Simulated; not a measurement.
# H-type VSe2 bilayer (3R stacking) in a perpendicular field, part 2 of 4

Aim: how the H-type VSe2 bilayer (3R stacking) screens a field along its normal, and what the field does to its bands. A positive field points along +c.

Plane-wave DFT, PBE-D3(BJ), built-in PAW.

So far. Step 2 (Relaxing the slab): The lattice constant a goes from 3.330 to 3.293 Å.

In doubt: warnings of the run leave room for a lower electronic state, so energies may not be the lowest and differences between runs may mislead.

## (3) Single point, field 0

A sawtooth potential applies the field, turning back in the middle of the vacuum. With the dipole correction the typed value is the field outside the slab. The induced dipole is small, so the SCF threshold is tight.

The cell differs from the one that the last finished run ended in (c 51.184 → 27.366 Å).

Input file input.yaml:

```yaml
crystal:
  lattice:
    - [3.2927069591, 0.0, 0.0]
    - [-1.6463534796, 2.8515678738, 0.0]
    - [0.0, 0.0, 27.365892681]
  atoms:
    - { symbol: Se, position: [0.3333333333, 0.6666666667, 0.3288765364], spin: -0.04 }
    - { symbol: V, position: [0.0, 0.0, 0.3876129451], spin: 0.84 }
    - { symbol: Se, position: [0.3333333333, 0.6666666667, 0.4456776909], spin: -0.04 }
    - { symbol: Se, position: [0.6666666667, 0.3333333333, 0.5543353068], spin: 0.04 }
    - { symbol: V, position: [0.3333333333, 0.6666666667, 0.6125618493], spin: -0.84 }
    - { symbol: Se, position: [0.6666666667, 0.3333333333, 0.6711234636], spin: 0.04 }
magnetization:
  spin_polarized: true
kpoints:
  mp_grid: { grid: [18, 18, 1] }
  band_path:
    path: [[0, 0, 0], [0.5, 0, 0], [0.33333333, 0.33333333, 0], [0, 0, 0]]
    npoints: 16
hamiltonian:
  xc: pbe
  dispersion: d3bj
scf:
  occupations: { method: fermi_dirac, width: 0.02585 }
  convergence: { dr2_threshold: 1.0e-10 }
efield:
  axis: 3
  dipole_correction: true
  ramp_position: 0.97
  ramp_width: 0.06
  amplitude: 0
output:
  dos: { projected: true, e_range: [-6, 5] }
  bader: true
  write_potential: true
  write_density: true
  volumetric_format: npy
  elf: true
```

Started as:

```bash
$ dft run input.yaml --threads 4 --pin off --max-ram 12288MiB --backend cpu --events-out ev --progress --plain --runs-dir out
```

Numbers of over 12 decimals in the logs are rounded to 6 here.

The log of the run:

```text
[...]
Crystal: 6 atoms, lattice volume = 256.949 Å³
Basis set: ecut = 420 eV, 5107 PW (Γ)
Bands: 56, of which v1, the nominal top of the filled ones, is band 45 counted from 1 (44 counted from 0)
Symmetry: 6 space group operations
k-points: 37 of 324 (time reversal used)
[...]
Starting moments: Σ|m| = 1.84 μB on 6 of 6 sites
[...]
SCF iter   1: F=—  HF=-27705.893366 eV  |F-HF|=—  |Δ(HF+E_count)|=         —  Δρ=1.62e-2 (↑1.62e-2 ↓1.61e-2)  dr2=3.07e0  dr2_m=2.21e-1  M=-0.003 μB ∫|m|=1.005 μB  β_m=0.30  ethr=3.10e-3  p=0.000 e·Å  D=4.45e-9 V/Å  ΔV_dip=-0.00 eV  dr2_dipole=1.65e-5  V_vac-E_F(+/−)=6.08/6.08 eV  ⟨swp⟩=7.6  Hψ=16026  notcnv=0  defer=67
[...]
efield: sawtooth ramp at fractional position 0.9700 (set: `efield.ramp_position`, or a place that a band, a saddle search or an elastic batch's reference lends), width 0.0600; the density the first Hamiltonian is built on has a dipole p = 0.000 e·Å; the dipole correction subtracts the counter field D = 4.45e-9 V/Å, which shifts the + side's vacuum level by -0.00 eV against the − side's; the planar-averaged density in the ramp window peaks in size at 3.9e-6 e/Å³
[...]
SCF iter   2: F=—  HF=-27706.331550 eV  |F-HF|=—  |Δ(HF+E_count)|=   4.38e-1  Δρ=8.99e-3 (↑8.99e-3 ↓8.82e-3)  dr2=6.84e-1  dr2_m=4.90e-2  M=-0.014 μB ∫|m|=1.230 μB  β_m=0.42  ethr=3.10e-3  p=-0.002 e·Å  D=-1.76e-3 V/Å  ΔV_dip=0.05 eV  dr2_dipole=1.72e-3  V_vac-E_F(+/−)=5.53/5.48 eV  ⟨swp⟩=2.0  Hψ=6222  notcnv=0  defer=148
density mixer auto → msr1: a metal under ldos (density of states about μ 1.17 of a free-electron gas's, 48 screened modes)
SCF iter   3: F=—  HF=-27707.383571 eV  |F-HF|=—  |Δ(HF+E_count)|=    1.05e0  Δρ=4.48e-3 (↑4.40e-3 ↓4.48e-3)  dr2=6.53e-2  dr2_m=2.38e-2  M=-0.004 μB ∫|m|=1.689 μB  β_m=0.62  ethr=7.60e-4  p=0.000 e·Å  D=7.33e-5 V/Å  ΔV_dip=-0.00 eV  dr2_dipole=1.19e-4  V_vac-E_F(+/−)=5.25/5.26 eV  ⟨swp⟩=2.0  Hψ=5753  notcnv=0  defer=148
[...]
SCF iter  16: F=-27707.647313 eV  HF=-27707.647313 eV  |F-HF|=1.46e-11  |Δ(HF+E_count)|=  7.64e-11  Δρ=3.95e-8 (↑3.95e-8 ↓3.71e-8)  dr2=3.15e-11  dr2_m=8.82e-13  M=0.004 μB ∫|m|=2.457 μB  ethr=1.00e-12  p=0.002 e·Å  D=1.31e-3 V/Å  ΔV_dip=-0.04 eV  dr2_dipole=3.99e-12  V_vac-E_F(+/−)=5.39/5.43 eV  ⟨swp⟩=11.2  Hψ=13550  notcnv=0
SCF 1 converged in 16 iterations: F = -27707.647313 eV  dr2 = 3.15e-11
[...]
WARN: an SCF from ferrimagnetic starting moments (-0.04, -0.97, -0.04, 0.04, -0.96, 0.04 Bohr magnetons, atom by atom) was not made, by what the run has read of turns of its moments that order reads lower: the deck asks for what bars it, or types moments that do (magnetization.spin_polarized, in the input reference, names some of the keys), or the run goes by scf.lower_state_search: light, the default, which as a rule tries one only behind a close that has lost an order of both signs, or on which an open d or half-filled 4f shell of a PAW file has lost a moment that was set nearer to Hund's than to what is left; [rest of the remark cut]
[...]
NSCF: frozen V_eff on 49 k-points
efield: sawtooth ramp at fractional position 0.9700 (kept from the solve that this one continues, or follows in the run), width 0.0600; the density the first Hamiltonian is built on has a dipole p = 0.002 e·Å; the dipole correction subtracts the counter field D = 1.31e-3 V/Å, which shifts the + side's vacuum level by -0.04 eV against the − side's; the planar-averaged density in the ramp window peaks in size at 3.5e-6 e/Å³
SCF converged after 16 iterations
Magnetization: 0.0040 μB (45.0020 up, 44.9980 down)
Absolute magnetization: 2.4473 μB (∫|ρ↑−ρ↓|, with the PAW one-centre terms)
[...]
Per-site moments (μB) at R_I (Å): [(-0.046326, 1.026920), (0.871779, 1.022041), (-0.037360, 1.022041), (0.040351, 1.023213), (-0.866801, 1.023213), (0.043465, 1.025647)]
Free energy (F): -27707.647313 eV
[...]
Internal energy: -27707.644696 eV  (E = F + TS)
E sigma→0 (E₀):  -27707.646005 eV
Entropy (-TS):   -0.002616 eV (-0.436 meV/atom)
Fermi energy:    2.009116 eV
Dipole field:    D = 0.001315 V/Å  (p = 0.001868 e·Å, saw-weighted, corrected)
Work function:   Φ+ = 5.3924 eV   Φ− = 5.4284 eV
Levels:          The Fermi level and band energies are counted from a zero that moves with the ramp; work functions are not
[...]
--- Band table (eV; the first three rows and the last of 74) ---
  k-point 0 ↑: bands = [... 41 lower, 1.2370, 1.5397, 1.5397, 2.0028, 3.0407, 4.6813, 4.6813, 4.7916, ... 7 higher]
  k-point 1 ↑: bands = [... 41 lower, 1.3075, 1.4753, 1.5055, 1.9940, 2.9967, 4.5421, 4.6002, 4.6744, ... 7 higher]
  k-point 2 ↑: bands = [... 41 lower, 1.2358, 1.3021, 1.4511, 1.9363, 2.8631, 4.1697, 4.2484, 4.4398, ... 7 higher]
  k-point 36 ↓: bands = [... 41 lower, -0.8622, 0.4369, 0.6716, 1.9317, 2.7027, 2.8428, 3.8040, 3.8900, ... 7 higher]
--- Bader charges: 6 sites ---
  site symbol  charge [e]  shift [e]    m [muB]
     0     Se     -0.6239     0.0006    -0.0109
     1      V      1.2506     0.0014     0.9851
     2     Se     -0.6262     0.0007     0.0042
     3     Se     -0.6243     0.0007    -0.0009
     4      V      1.2492     0.0013    -0.9791
     5     Se     -0.6254     0.0007     0.0056
  estimated error of the sums over rays = 5.8e-4 e
```

It took 81 s on 4 threads of Arm Neoverse V1, shared host; peak memory 1.4 GiB.

Numbers from this step:

```yaml
energy_at_zero_smearing: -27707.6460 eV
site_moments: -0.04633, 0.8718, -0.03736, 0.04035, -0.8668, 0.04347 μB
work_function_upper_face: 5.392 eV
work_function_lower_face: 5.428 eV
dipole_along_the_normal: 0.001868 e·Å
step_between_the_vacuum_levels: -0.03599 eV
```

Running mean over a fixed 2.7 Å (it still follows the layers) of the planar mean; the ramp of the sawtooth is left out. Electron's electrostatic potential energy less the Fermi level against z:

| z (Å) | electron's electrostatic potential energy less the Fermi level (eV) |
| --- | --- |
| 3.5 | 5.43 |
| 4.0 | 5.43 |
| 4.5 | 5.43 |
| 5.0 | 5.43 |
| 5.5 | 5.42 |
| 6.0 | 5.38 |
| 6.5 | 5.20 |
| 7.0 | 4.43 |
| 7.5 | 2.79 |
| 8.0 | 0.931 |
| 8.5 | -0.962 |
| 9.0 | -3.12 |
| 9.5 | -5.28 |
| 10.0 | -6.20 |
| 10.5 | -6.35 |
| 11.0 | -6.33 |
| 11.5 | -5.94 |
| 12.0 | -4.21 |
| 12.5 | -2.01 |
| 13.0 | -0.506 |
| 13.5 | -0.0464 |
| 14.0 | -0.0970 |
| 14.5 | -0.815 |
| 15.0 | -2.55 |
| 15.5 | -4.78 |
| 16.0 | -6.14 |
| 16.5 | -6.36 |
| 17.0 | -6.35 |
| 17.5 | -6.13 |
| 18.0 | -4.82 |
| 18.5 | -2.54 |
| 19.0 | -0.490 |
| 19.5 | 1.40 |
| 20.0 | 3.23 |
| 20.5 | 4.71 |
| 21.0 | 5.24 |
| 21.5 | 5.36 |
| 22.0 | 5.38 |
| 22.5 | 5.39 |
| 23.0 | 5.39 |
| 23.5 | 5.39 |
| 24.0 | 5.39 |

The density of states has structure finer than the step of the table below, so its rows give means over 0.25 eV, whole bins alone (the curve runs from -6 to 1.99 eV). Peaks (eV: height): total -3.570: 9.86, -3.240: 10.6, -1.560: 10.6, -1.340: 9.17, -1.200: 13.8, -0.950: 11.2, 1.250: 10.4; up -3.600: 5.71, -3.300: 5.89, -1.560: 5.07, -1.340: 5.75, -1.200: 6.62, -0.950: 5.00, -0.540: 5.08; down -3.570: 5.96, -3.240: 6.33, -1.510: 5.65, -1.200: 7.14, -0.950: 6.21, 1.000: 3.89, 1.250: 5.42.

The density of states by energy, zero at the Fermi level; means over each step; values in states/eV a cell:

| energy (eV) | total | up | down |
| --- | --- | --- | --- |
| -5.75 | 0.260 | 0.111 | 0.149 |
| -5.50 | 1.85 | 0.943 | 0.907 |
| -5.25 | 2.48 | 1.24 | 1.24 |
| -5.00 | 3.28 | 1.66 | 1.62 |
| -4.75 | 4.77 | 2.36 | 2.41 |
| -4.50 | 4.73 | 2.40 | 2.32 |
| -4.25 | 4.58 | 2.28 | 2.30 |
| -4.00 | 3.61 | 1.81 | 1.81 |
| -3.75 | 4.21 | 2.02 | 2.19 |
| -3.50 | 4.66 | 2.50 | 2.16 |
| -3.25 | 6.30 | 3.04 | 3.26 |
| -3.00 | 3.18 | 1.77 | 1.40 |
| -2.75 | 4.14 | 2.00 | 2.14 |
| -2.50 | 4.58 | 2.27 | 2.31 |
| -2.25 | 5.33 | 2.68 | 2.65 |
| -2.00 | 4.60 | 2.31 | 2.29 |
| -1.75 | 4.27 | 2.09 | 2.18 |
| -1.50 | 8.05 | 4.03 | 4.02 |
| -1.25 | 9.10 | 4.63 | 4.47 |
| -1.00 | 7.44 | 3.63 | 3.81 |
| -0.75 | 4.52 | 2.26 | 2.26 |
| -0.50 | 5.36 | 2.67 | 2.69 |
| -0.25 | 2.33 | 1.21 | 1.12 |
| 0.00 | 1.18 | 0.730 | 0.450 |
| 0.25 | 3.13 | 1.63 | 1.50 |
| 0.50 | 2.81 | 1.30 | 1.51 |
| 0.75 | 1.94 | 0.904 | 1.03 |
| 1.00 | 3.14 | 1.48 | 1.67 |
| 1.25 | 5.79 | 2.77 | 3.02 |
| 1.50 | 2.81 | 1.45 | 1.36 |
| 1.75 | 2.55 | 1.25 | 1.29 |

Projected DOS per atom over height of the atomic layer and energy from the Fermi level. Layers: Se V Se Se V Se from below.

Ten even steps from '0' (0.01 states/eV) to '9' (1.97 states/eV), each cell a mean:
```
181191
161151
091191
040040
060060
020020
161161
453363
766666
565667
343343
443344
433333
323313
524425
325524
412213
524425
325523
213312
102201
000000
```
Columns: height of the atomic layer (Å) from 9 to 18.4 (not evenly spaced); rows upwards: energy from the Fermi level (eV) from -5.96 to 1.96.

Projected DOS per atom, spin up over height of the atomic layer and energy from the Fermi level. Layers: Se V Se Se V Se from below.

Ten even steps from '_' (0.00 states/eV) to '@' (1.70 states/eV), each cell a mean:
```
..==..__**__
..##..______
..@@..______
__..____--__
________##__
__..____::__
__**..______
::==......::
----::======
--++----::==
..--....::::
::--::::::::
::::::::..::
::..::..__::
::....--..--
::..--::..::
::......__::
--..::::..--
....----..::
....::..__..
..__....____
____________
```
Columns: height of the atomic layer (Å) from 9 to 18.4 (not evenly spaced); rows upwards: energy from the Fermi level (eV) from -5.96 to 1.96.

Projected DOS per atom, spin down over height of the atomic layer and energy from the Fermi level. Layers: Se V Se Se V Se from below.

Ten even steps from '_' (0.00 states/eV) to '@' (1.88 states/eV), each cell a mean:
```
__==__..==..
______..++..
______..@@..
__--____..__
__##________
__..____..__
________++__
::......==..
++====::::::
::::::--====
..::....::..
::..::::::::
::....::::::
::__........
--..::::..::
..__::::..::
::__......::
--..::::..::
....::::..::
____..::__..
____....____
____________
```
Columns: height of the atomic layer (Å) from 9 to 18.4 (not evenly spaced); rows upwards: energy from the Fermi level (eV) from -5.96 to 1.96.

Deep bands are left out, so band numbers here count from the lowest band kept and differ from the log's. Electronic bands along the path, in eV, zero at the Fermi level; # counts the bands kept:

| point | up #11 | up #12 | up #13 | up #14 | down #11 | down #12 | down #13 | down #14 |
| --- | --- | --- | --- | --- | --- | --- | --- | --- |
| Γ | -0.47 | -0.47 | -0.01 | 1.03 | -0.45 | -0.45 | -0.03 | 1.06 |
| halfway | -0.91 | -0.87 | -0.55 | 0.33 | -0.88 | -0.86 | -0.59 | 0.36 |
| M | -0.80 | -0.75 | -0.64 | 0.03 | -0.81 | -0.79 | -0.63 | 0.07 |
| halfway | -1.50 | -1.28 | -0.25 | 0.53 | -1.53 | -1.25 | -0.30 | 0.56 |
| K | -1.50 | -1.42 | -0.04 | 0.70 | -1.57 | -1.34 | -0.08 | 0.69 |
| halfway | -1.01 | -0.72 | -0.55 | 0.35 | -1.03 | -0.72 | -0.56 | 0.37 |
| Γ | -0.47 | -0.47 | -0.01 | 1.03 | -0.45 | -0.45 | -0.03 | 1.06 |

Site moment by atom:

| atom | site moment (μB) |
| --- | --- |
| Se1 | -0.046 |
| V2 | 0.872 |
| Se3 | -0.037 |
| Se4 | 0.040 |
| V5 | -0.867 |
| Se6 | 0.043 |

Spin density in the ca plane at fractional y = 0.667, with atoms of Se and V within 0.2 Å of it.

Values in units of 1e-1 e/Å³, 5 rows by 16 columns, each cell a mean:
```
 0.0  0.0  0.0  0.0  0.0  0.0  0.0  0.0  0.5  0.3  0.0  0.0  0.0  0.1 -0.1 -0.1
 0.0  0.0  0.0  0.0  0.0  0.0  0.0  0.0  0.3  0.2  0.0  0.0  0.0  0.0 -0.2 -0.3
 0.0  0.0  0.0  0.0  0.0  0.0  0.0 -0.1  0.0  0.0 -0.1  0.0  0.0 -0.1 -1.9 -2.8
 0.0  0.0  0.0  0.0  0.0  0.0  0.0  0.0 -0.1 -0.1  0.0  0.0  0.0 -0.2 -3.2 -4.6
 0.0  0.0  0.0  0.0  0.0  0.0  0.0 -0.1  0.2  0.1 -0.1  0.0  0.0  0.0 -0.5 -0.8
```
Columns run along c (16.0 Å, from fractional 0.07 to 0.65 of the cell), rows up along a (3.3 Å). Atoms in or near the plane, at fractional coordinates: Se at (0.33, 0.33), Se at (0.45, 0.33), V at (0.61, 0.33).

Electrostatic potential energy in the ca plane at fractional y = 0.667, with atoms of Se and V within 0.2 Å of it. With pseudopotentials it is smooth inside the atoms' cores, unlike the true potential.

Ten even steps from '0' (-24 eV) to '9' (7 eV), each cell a mean:
```
99999999999999999998887545788899998755688888
99999999999999999999887545788999998754688888
99999999999999999987777666777789999766777777
99999999999999999853247777742358999888763136
99999999999999999623324787423326899998720002
99999999999999998435633787336534899998600000
99999999999999999525523787325525899998610001
99999999999999999732226787622237999988740004
99999999999999999875567767765578999877775567
```
Columns run along c (16.0 Å, from fractional 0.07 to 0.65 of the cell; values clipped at the 3rd and 97th percentile), rows up along a (3.3 Å). Atoms in or near the plane, at fractional coordinates: Se at (0.33, 0.33), Se at (0.45, 0.33), V at (0.61, 0.33).

Valence density in the ca plane at fractional y = 0.667, with atoms of Se and V within 0.2 Å of it. It is the smooth field of the valence electrons, not physical close to the nuclei.

Ten steps, logarithmic in the rise over the least value, from '0' (0 e/Å³) to '9' (27 e/Å³), each cell a mean:
```
00000000000000000001111111111100000122211111
00000000000000000000111111111000001122211111
00000000000000000011111111111110000112111111
00000000000000000123322111223321000111113321
00000000000000000247742111247742100001136763
00000000000000001269962111369962100000147874
00000000000000001258962111259852100001147873
00000000000000000134532111235431000011124542
00000000000000000012221111122210000111111111
```
Columns run along c (16.0 Å, from fractional 0.07 to 0.65 of the cell), rows up along a (3.3 Å). Atoms in or near the plane, at fractional coordinates: Se at (0.33, 0.33), Se at (0.45, 0.33), V at (0.61, 0.33).

The work function of the upper face is 5.39 eV.

## (4) Single point, field 0.1 V/Å

input.yaml, as its differences from that of step 3:

```diff
@@ -28,8 +28,6 @@
   dipole_correction: true
-  ramp_position: 0.97
-  ramp_width: 0.06
-  amplitude: 0
+  ramp_position: 0.9598
+  ramp_width: 0.0804
+  amplitude: 0.1
 output:
-  dos: { projected: true, e_range: [-6, 5] }
-  bader: true
   write_potential: true
@@ -37,2 +35 @@
   volumetric_format: npy
-  elf: true
```

The log of the run:

```text
[...]
Crystal: 6 atoms, lattice volume = 256.949 Å³
Basis set: ecut = 420 eV, 5107 PW (Γ)
Bands: 56, of which v1, the nominal top of the filled ones, is band 45 counted from 1 (44 counted from 0)
Symmetry: 6 space group operations
k-points: 37 of 324 (time reversal used)
[...]
Starting moments: Σ|m| = 1.84 μB on 6 of 6 sites
[...]
k-point 0 ↑: bands = [... 41 lower, 1.2290, 1.5478, 1.5478, 1.9999, 3.0498, 4.6757, 4.6757, 4.7812, ... 7 higher]
  k-point 1 ↑: bands = [... 41 lower, 1.2987, 1.4835, 1.5120, 1.9916, 3.0058, 4.5342, 4.5899, 4.6694, ... 7 higher]
  k-point 2 ↑: bands = [... 41 lower, 1.2337, 1.3104, 1.4485, 1.9339, 2.8724, 4.1564, 4.2424, 4.4505, ... 7 higher]
  k-point 36 ↓: bands = [... 41 lower, -0.8658, 0.4477, 0.6602, 1.9376, 2.7079, 2.8342, 3.8094, 3.8824, ... 7 higher]
[key lines of the parts left out:]
SCF converged after 15 iterations
Magnetization: 0.0005 μB (45.0003 up, 44.9997 down)
Free energy (F): -27707.650495 eV
Fermi energy:    2.010571 eV
Dipole field:    D = 0.043506 V/Å  (p = 0.061777 e·Å, saw-weighted, corrected)
```

The job ended after 70 s (4 threads; peak memory 1.4 GiB).

The dipole is 0.0618 e·Å, 0.0599 e·Å from its value without field, and the gap 0.033 eV.

## (5) Single point, field -0.1 V/Å

input.yaml, as its differences from that of step 4:

```diff
@@ -30,3 +30,3 @@
   ramp_width: 0.0804
-  amplitude: 0.1
+  amplitude: -0.1
 output:
```

The log of the run:

```text
[...]
Crystal: 6 atoms, lattice volume = 256.949 Å³
Basis set: ecut = 420 eV, 5107 PW (Γ)
Bands: 56, of which v1, the nominal top of the filled ones, is band 45 counted from 1 (44 counted from 0)
Symmetry: 6 space group operations
k-points: 37 of 324 (time reversal used)
[...]
Starting moments: Σ|m| = 1.84 μB on 6 of 6 sites
[...]
k-point 0 ↑: bands = [... 41 lower, 1.2442, 1.5310, 1.5310, 2.0054, 3.0308, 4.6857, 4.6857, 4.8010, ... 7 higher]
  k-point 1 ↑: bands = [... 41 lower, 1.3154, 1.4666, 1.4986, 1.9961, 2.9868, 4.5484, 4.6099, 4.6784, ... 7 higher]
  k-point 2 ↑: bands = [... 41 lower, 1.2363, 1.2934, 1.4538, 1.9383, 2.8530, 4.1819, 4.2537, 4.4282, ... 7 higher]
  k-point 36 ↓: bands = [... 41 lower, -0.8590, 0.4257, 0.6820, 1.9255, 2.6972, 2.8499, 3.7981, 3.8958, ... 7 higher]
[key lines of the parts left out:]
SCF converged after 16 iterations
Magnetization: 0.0067 μB (45.0034 up, 44.9966 down)
Free energy (F): -27707.650123 eV
Fermi energy:    2.006419 eV
Dipole field:    D = -0.040887 V/Å  (p = -0.058059 e·Å, saw-weighted, corrected)
```

The job ended after 70 s (4 threads; peak memory 1.4 GiB).

The dipole is -0.0581 e·Å, -0.0599 e·Å from its value without field.

## (6) Atoms held, field 0.5 V/Å

input.yaml, as its differences from that of step 5:

```diff
@@ -28,5 +28,5 @@
   dipole_correction: true
-  ramp_position: 0.9598
-  ramp_width: 0.0804
-  amplitude: -0.1
+  ramp_position: 0.9001
+  ramp_width: 0.1998
+  amplitude: 0.5
 output:
```

The log of the run:

```text
[...]
Crystal: 6 atoms, lattice volume = 256.949 Å³
Basis set: ecut = 420 eV, 5107 PW (Γ)
Bands: 56, of which v1, the nominal top of the filled ones, is band 45 counted from 1 (44 counted from 0)
Symmetry: 6 space group operations
k-points: 37 of 324 (time reversal used)
[...]
Starting moments: Σ|m| = 1.84 μB on 6 of 6 sites
[...]
k-point 0 ↑: bands = [... 41 lower, 1.1908, 1.5723, 1.5723, 1.9848, 3.0750, 4.6426, 4.6426, 4.7333, ... 7 higher]
  k-point 1 ↑: bands = [... 41 lower, 1.2555, 1.5081, 1.5308, 1.9792, 3.0311, 4.4895, 4.5460, 4.6406, ... 7 higher]
  k-point 2 ↑: bands = [... 41 lower, 1.2098, 1.3355, 1.4381, 1.9219, 2.8986, 4.0949, 4.2119, 4.4487, ... 7 higher]
  k-point 36 ↓: bands = [... 41 lower, -0.8837, 0.4843, 0.6067, 1.9580, 2.7261, 2.7887, 3.8265, 3.8362, ... 7 higher]
[key lines of the parts left out:]
SCF converged after 17 iterations
Magnetization: -0.0157 μB (44.9922 up, 45.0078 down)
Free energy (F): -27707.723155 eV
Fermi energy:    1.999226 eV
Dipole field:    D = 0.212409 V/Å  (p = 0.301618 e·Å, saw-weighted, corrected)
```

It took 68 s on 4 threads; peak memory 1.4 GiB; 4.5 min of CPU time.

The dipole is 0.302 e·Å, 0.300 e·Å from its value without field.

(Part 2 of 4 ends here.)

[Logs are printed without paths, hosts, clocks, repeated set-up lines and the standing remarks that a program may print on its own settings, such as how far it seeks lower states.]

[Hosts, paths, dates, database ids (printed as entryN), source tags and the programs' standing remarks are cut or masked in the printed files.]

[Maps of the electrostatic potential energy from the program leave out the sawtooth potential of an applied field or a dipole correction, so their vacuum need not be flat; planar profiles and work functions include it.]
